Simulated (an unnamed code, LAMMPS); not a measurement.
**A faulty run on Ga2O3 with crystalline order left by the classical run (95 atoms)**

Program: the unnamed code. The cell: 38 Ga and 57 O.

input.yaml

```yaml
crystal:
  lattice:
    - [9.84786, 0.0, 0.0]
    - [0.0, 9.84786, 0.0]
    - [0.0, 0.0, 9.84786]
  atoms:
    - { symbol: Ga, position: [0.97527, 0.51486, 0.26278] }
    - { symbol: Ga, position: [0.5999, 0.71004, 0.75221] }
    - { symbol: Ga, position: [0.10124, 0.03698, 0.96517] }
    - { symbol: Ga, position: [0.28893, 0.24033, 0.76435] }
    - { symbol: Ga, position: [0.50174, 0.20134, 0.08245] }
    - { symbol: Ga, position: [0.69776, 0.38974, 0.92454] }
    - { symbol: Ga, position: [0.9974, 0.10031, 0.29866] }
    - { symbol: Ga, position: [0.85998, 0.24489, 0.08843] }
    - { symbol: Ga, position: [0.29952, 0.52909, 0.24726] }
    - { symbol: Ga, position: [0.12075, 0.52698, 0.62152] }
    - { symbol: Ga, position: [0.65884, 0.98953, 0.26634] }
    - { symbol: Ga, position: [0.39115, 0.97667, 0.59078] }
    - { symbol: Ga, position: [0.605, 0.45374, 0.23248] }
    - { symbol: Ga, position: [0.92052, 0.85402, 0.18068] }
    - { symbol: Ga, position: [0.74351, 0.95038, 0.57299] }
    - { symbol: Ga, position: [0.20987, 0.2832, 0.10027] }
    - { symbol: Ga, position: [0.18161, 0.30107, 0.44839] }
    - { symbol: Ga, position: [0.40245, 0.96555, 0.94709] }
    [... 71 atom lines left out ...]
    - { symbol: O, position: [0.23947, 0.37839, 0.63518] }
    - { symbol: O, position: [0.711, 0.75791, 0.89897] }
    - { symbol: O, position: [0.48524, 0.6222, 0.26538] }
    - { symbol: O, position: [0.9203, 0.2936, 0.2762] }
    - { symbol: O, position: [0.30786, 0.11756, 0.03471] }
    - { symbol: O, position: [0.93378, 0.97339, 0.65944] }
kpoints:
  mp_grid: { grid: [1, 1, 1] }
hamiltonian:
  xc: pbe
scf:
  occupations: { method: fixed }
  max_iter: 75
output:
  forces: true
basis:
  ecutwfc: "50 eV"
```

Run with:

```sh
$ dft run input.yaml --threads 4 --pin off --max-ram 8192MiB --backend cpu --events-out ev --progress --plain --runs-dir out
```

Numbers of over 12 decimals in the logs are rounded to 6 here.

The program printed:

```text
Warning: basis.ecutwfc = 50 eV is below the records' recommended 420 eV, and the density's cutoff is lower with it unless basis.ecutrho_ratio is high enough to keep the records' density cutoff: compare with a run at a higher cutoff
Engine: dft, x86_64-unknown-linux-gnu
Pseudopotentials: kind: paw
Pseudopotential: Ga, paw, valence charge 13, recommended cutoff 420 eV (normal), Ga.paw
Pseudopotential: O, paw, valence charge 6, recommended cutoff 420 eV (normal), O.paw
Functional definition: PBE
  parameter kappa = 0.804
  parameter beta = 0.066725
  exchange = pbe_x(kappa = kappa, mu = beta*pi^2/3)
  correlation = pbe_c(beta = beta)
Crystal: 95 atoms, lattice volume = 955.049 Å³
Basis set: ecut = 50 eV, 751 PW (Γ), exchange–correlation on 48×48×48 points (8 copies of the dense FFT grid, shifted against one another)
Bands: 513, of which v1, the nominal top of the filled ones, is band 418 counted from 1 (417 counted from 0)
Symmetry: 1 space group operations
Space group: P1 (ITA 1), of the structure as read, at distance tolerance 9.8e-5 Å
k-points: 1
Non-local potential: Ga, projectors of the file, l = 0: 2, l = 1: 2, l = 2: 3, l = 3: 1
Non-local potential: O, projectors of the file, l = 0: 2, l = 1: 2, l = 2: 1
PAW form: soft (Blöchl's): semilocal exchange-correlation on the pseudo side does not see the compensation charge
PAW one-centre angular grid: Ga, 590 points (default); XC on 64 Gauss nodes
PAW one-centre angular grid: O, 110 points (default); XC on 64 Gauss nodes
Initial density: superposition of atomic densities (neutral atoms: chi_scale 0, normalization atom), corrected by the library's trained network
Initial wavefunctions: pseudopotential atomic-orbital guess
Functional: x = pbe(κ = 0.804, μ = 0.219515), c = pbe(β = 0.066725)
SCF iter   1: F=—  HF=-162903.743353 eV  |F-HF|=—  |Δ(HF+E_count)|=         —  Δρ=2.18e0  dr2=2.77e4  ethr=1.77e-3  ⟨swp⟩=1.0  Hψ=751  notcnv=0
preconditioner: auto → Resta (q_TF=auto, 2.668 Å⁻¹)  ε∞=5.9  [insulator: Δε(μ)=0.112 eV  Ē_g=15.640 eV  n_scr=304 (ndim 8)  ℏωp=34.7 eV  f_vac=0.310  ε∞_Penn≈5.9  vacuum switching on, ρ_ref=1.8e-2 e/Å³]
SCF iter   2: F=—  HF=-150825.280564 eV  |F-HF|=—  |Δ(HF+E_count)|=    1.21e4  Δρ=1.27e0  dr2=9.17e3  ethr=1.77e-3  ⟨swp⟩=5.0  Hψ=1478  notcnv=0  defer=91
SCF iter   3: F=—  HF=-144028.449694 eV  |F-HF|=—  |Δ(HF+E_count)|=    6.80e3  Δρ=1.62e-1  dr2=3.22e2  ethr=1.77e-3  ⟨swp⟩=11.0  Hψ=2120  notcnv=0  defer=92
SCF iter   4: F=—  HF=-143899.081789 eV  |F-HF|=—  |Δ(HF+E_count)|=    1.29e2  Δρ=5.67e-2  dr2=1.14e2  ethr=1.77e-3  ⟨swp⟩=9.0  Hψ=1129  notcnv=0  defer=92
SCF iter   5: F=—  HF=-143880.717158 eV  |F-HF|=—  |Δ(HF+E_count)|=    1.84e1  Δρ=2.40e-2  dr2=2.71e1  ethr=1.77e-3  ⟨swp⟩=7.0  Hψ=1096  notcnv=0  defer=92
SCF iter   6: F=—  HF=-143877.773046 eV  |F-HF|=—  |Δ(HF+E_count)|=    2.94e0  Δρ=1.18e-2  dr2=8.11e0  ethr=1.77e-3  ⟨swp⟩=4.0  Hψ=616  notcnv=0  defer=92
SCF iter   7: F=—  HF=-143876.909699 eV  |F-HF|=—  |Δ(HF+E_count)|=   8.63e-1  Δρ=4.94e-3  dr2=6.60e-1  ethr=9.70e-4  ⟨swp⟩=4.0  Hψ=501  notcnv=0  defer=93
SCF iter   8: F=—  HF=-143876.792912 eV  |F-HF|=—  |Δ(HF+E_count)|=   1.17e-1  Δρ=2.19e-3  dr2=1.04e-1  ethr=7.90e-5  ⟨swp⟩=6.0  Hψ=604  notcnv=0  defer=93
SCF iter   9: F=—  HF=-143876.781077 eV  |F-HF|=—  |Δ(HF+E_count)|=   1.18e-2  Δρ=3.01e-3  dr2=2.41e-1  ethr=1.25e-5  ⟨swp⟩=6.0  Hψ=621  notcnv=0  defer=93  recentre
SCF iter  10: F=—  HF=-143876.769878 eV  |F-HF|=—  |Δ(HF+E_count)|=   1.12e-2  Δρ=1.94e-3  dr2=9.87e-2  ethr=1.25e-5  ⟨swp⟩=4.0  Hψ=468  notcnv=0  defer=93
SCF iter  11: F=—  HF=-143876.766109 eV  |F-HF|=—  |Δ(HF+E_count)|=   3.77e-3  Δρ=7.06e-4  dr2=1.21e-2  ethr=1.18e-5  ⟨swp⟩=2.0  Hψ=428  notcnv=0  defer=93
SCF iter  12: F=—  HF=-143876.764906 eV  |F-HF|=—  |Δ(HF+E_count)|=   1.20e-3  Δρ=3.87e-4  dr2=3.13e-3  ethr=1.45e-6  ⟨swp⟩=3.0  Hψ=457  notcnv=0  defer=93
SCF iter  13: F=—  HF=-143876.764393 eV  |F-HF|=—  |Δ(HF+E_count)|=   5.13e-4  Δρ=1.60e-4  dr2=7.79e-4  ethr=3.75e-7  ⟨swp⟩=5.0  Hψ=590  notcnv=0  defer=93
SCF iter  14: F=—  HF=-143876.740560 eV  |F-HF|=—  |Δ(HF+E_count)|=   2.38e-2  Δρ=5.01e-4  dr2=6.30e-3  ethr=9.32e-8  ⟨swp⟩=6.0  Hψ=1100  notcnv=0  defer=93
SCF iter  15: F=—  HF=-143876.740314 eV  |F-HF|=—  |Δ(HF+E_count)|=   2.46e-4  Δρ=1.48e-4  dr2=3.89e-4  ethr=9.32e-8  ⟨swp⟩=3.0  Hψ=470  notcnv=0  defer=93
SCF iter  16: F=—  HF=-143876.740322 eV  |F-HF|=—  |Δ(HF+E_count)|=   7.19e-6  Δρ=3.50e-4  dr2=3.20e-3  ethr=4.65e-8  ⟨swp⟩=5.0  Hψ=571  notcnv=0  defer=93  recentre
SCF iter  17: F=—  HF=-143876.740246 eV  |F-HF|=—  |Δ(HF+E_count)|=   7.57e-5  Δρ=3.83e-5  dr2=4.64e-5  ethr=4.65e-8  ⟨swp⟩=4.0  Hψ=491  notcnv=0  defer=93
SCF iter  18: F=—  HF=-143876.740243 eV  |F-HF|=—  |Δ(HF+E_count)|=   2.45e-6  Δρ=1.76e-5  dr2=6.84e-6  ethr=5.55e-9  ⟨swp⟩=3.0  Hψ=564  notcnv=0  defer=93
SCF iter  19: F=—  HF=-143876.740243 eV  |F-HF|=—  |Δ(HF+E_count)|=   5.67e-7  Δρ=5.67e-6  dr2=1.03e-6  ethr=8.18e-10  ⟨swp⟩=5.0  Hψ=643  notcnv=0  defer=93
SCF iter  20: F=-143876.740242 eV  HF=-143876.740243 eV  |F-HF|=6.01e-7  |Δ(HF+E_count)|=   1.02e-7  Δρ=5.40e-6  dr2=7.23e-7  ethr=1.14e-10  ⟨swp⟩=12.0  Hψ=2215  notcnv=0
SCF 1 converged in 20 iterations: F = -143876.740242 eV  dr2 = 7.23e-7
[...]
SCF converged after 20 iterations
Free energy (F): -143876.740242 eV
Harris-Foulkes:  -143876.740243 eV  (|F-HF|=6.01e-7)
Internal energy: -143876.740242 eV  (E = F + TS)
E sigma→0 (E₀):  -143876.740242 eV
Fermi energy:    22.205180 eV
--- Per-component energies (eV) ---
  E_band       = 266.284606
  E_kinetic    = 20403.492661
  E_local      = -17676.173637  (includes V_loc(G=0)·N_el)
  E_nonlocal   = 4619.184978
  E_hartree    = 4137.145876
  E_xc         = -11137.175282
  E_vxc        = -13109.909498  (∫ρ·V_xc dr)
  E_paw        = -70637.920506  (= ΣΔE_a)
  E_vpaw       = -1994.545098  (= ΣTr[D̂ρ^β])
  E_aug_tail   = -250.051405  (compensation charges beyond the density's cutoff)
  E_ewald      = -73335.242928
  E_smearing   = -0.000000  (= −TS)
  E_closure    = 0.000000  (closes the sum)
  Σ components = -143876.740242   (vs F -143876.740242, Δ=0.00e0)
--- Forces (eV/Å), atoms counted from 1 ---
  atom   1  Ga    -8.32638001    -0.00695805    -6.93048873
  atom   2  Ga   -12.03584075   -22.88462165   -10.96854639
  atom   3  Ga    22.02467031    -7.50818566     2.21029670
  atom   4  Ga     9.19253242   -10.08387961    -4.99505283
  atom   5  Ga   -23.01707049     5.53563701    -3.28193821
  atom   6  Ga    -8.02608748    -5.06181555    15.70213365
  atom   7  Ga   -10.63231029    15.14881000   -14.34249266
  atom   8  Ga    -1.24414534    -3.25678902     1.59466349
  atom   9  Ga     7.44662993    -7.23770176   -11.88053480
  atom  10  Ga     0.78237128     7.93612112     2.78267318
  atom  11  Ga    14.77376929     1.72466493   -16.16191639
  atom  12  Ga   -16.32368235    12.16562147     7.27008641
  atom  13  Ga   -17.82906172    -0.98619935   -13.26157198
  atom  14  Ga    -2.45967855    12.96567467    -7.60388051
[...]
atom  94  O     -0.92025184    -1.69019414     5.47824845
  atom  95  O     -4.49892046    -1.07154518     7.24974223
  max |Σ_I F_I| component: 3.23e-2 eV/Å
```

It took 4.8 s on 4 threads of AMD EPYC 9R14 (Zen 4), shared host; peak memory 0.48 GiB; 15 s of CPU time.

The column dr2 measures how far the density is from self-consistency, as an energy; F and HF (Harris–Foulkes) agree once it is small.

Against a sound run (Kohn-Sham DFT, PBE, PAW (set soft_2), plane waves):

* r.m.s. difference of force components: 9087 meV/Å
* longest difference of force vectors: 29630 meV/Å
* force difference over r.m.s. force: 2760 %

Q: Name the fault and the fix.

A cutoff far too low: basis.ecutwfc = "50 eV".

The fix is to take out basis.ecutwfc.

The run converged all the same, so the exit status doesn't show the fault.

[Logs are printed without paths, hosts, clocks, repeated set-up lines and the standing remarks that a program may print on its own settings, such as how far it seeks lower states.]

[Hosts, paths, dates, database ids (printed as entryN), source tags and the programs' standing remarks are cut or masked in the printed files.]
